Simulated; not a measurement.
## LaAs (model cell, started as CsCl type), mode at q = (0, -0.5, -0.5) of 70.0i cm⁻¹, pattern of space group no. 129: energy from the parent against largest atomic shift, fitted and tested on a withheld row

System: LaAs (model cell, started as CsCl type), mode at q = (0, -0.5, -0.5) of 70.0i cm⁻¹, pattern of space group no. 129, 2 La and 2 As in the cell. Cell as run: a = 3.686, b = 5.212, c = 5.212 Å, angles 90.0, 90.0, 90.0°, 4 atoms. From the study “LaAs (model cell, started as CsCl type): a soft mode frozen in”.

Method: DFT PBEsol, scalar-relativistic, plane waves, PAW. Settings shared by all rows: cutoff 420 eV, Methfessel-Paxton occupations, smearing width 0.15 eV. Each path keeps the symmetry of its pattern, so a lower phase may lie along a pattern not tried. Spin-orbit coupling is left out, which can matter for the heavy elements here. A phonon run warned that its eigensolver left some bands unconverged in a pass. The starting cell was built on a prototype and not taken from a measurement, so the phase need not exist.

Computed values, one withheld:

| largest atomic shift (Å) | energy from the parent (meV/atom) |
| --- | --- |
| 0 | 0.00 |
| 0.04 | -1.00 |
| 0.08 | -4.31 |
| 0.14 | -12.41 |
| 0.22 | -25.57 |
| 0.32 | -40.78 |
| 0.45 | ? |
| 0.6 | -21.90 |

Q: What energy from the parent should the row at largest atomic shift = 0.45 Å hold? Fit a suitable law to the other rows.

**Law.** Measured from the parent, where it is zero, the energy is expanded in even powers of the amplitude, as for a mode whose two signs are alike. In symbols, E = c2 u² + c4 u⁴ + c6 u⁶, with energy from the parent in meV/atom.

**Fit.** Least squares on 6 rows gives c2 = -674.831, c4 = 3103.89 and c6 = -3884.29.

| largest atomic shift (Å) | computed | fit | computed − fit |
| --- | --- | --- | --- |
| 0.04 | -1.00 | -1.072 | 0.072 |
| 0.08 | -4.31 | -4.193 | -0.117 |
| 0.14 | -12.41 | -12.064 | -0.346 |
| 0.22 | -25.57 | -25.831 | 0.261 |
| 0.32 | -40.78 | -40.727 | -0.053 |
| 0.6 | -21.90 | -21.900 | 0.000 |

The quadratic term is negative, so the parent is unstable along this mode; the fit's minimum lies at u = 0.39 Å, 44.5 meV/atom down.

**Prediction.** At largest atomic shift = 0.45 Å the law predicts -41.629 meV/atom. The computed value is -47.76 meV/atom, 6.131 below the prediction (14.7 % of it). The row lies between fitted rows, so this is an interpolation. The miss is 33 times the rms residual of the fit, 0.187.

So the prediction fails: the law follows the fitted rows but not this one.

Measured cost of this study's runs, whether or not they are used above (PBEsol, LaAs, cutoff 420 eV), all on 4 threads of Arm Neoverse V2, shared host:

| run | atoms | k-mesh | q-mesh | runs | wall time |
| --- | --- | --- | --- | --- | --- |
| SCF | 2 | 6×6×6 | – | 1 | 0.7 s |
| cell relaxation | 2 | 10×10×10 | – | 1 | 4 s |
| SCF | 2 | 10×10×10 | – | 1 | 1.1 s |
| cell relaxation | 2 | 12×12×12 | – | 1 | 5.5 s |
| DFPT phonons | 2 | 12×12×12 | – | 1 | 16 s |
| DFPT phonons | 2 | 12×12×12 | 4×4×4 | 1 | 7.7 min |
| SCF | 4 | 10×8×8 | – | 8 | 4.8 to 6.7 s each |

[Hosts, paths, dates, database ids (printed as entryN), source tags and the programs' standing remarks are cut or masked in the printed files.]
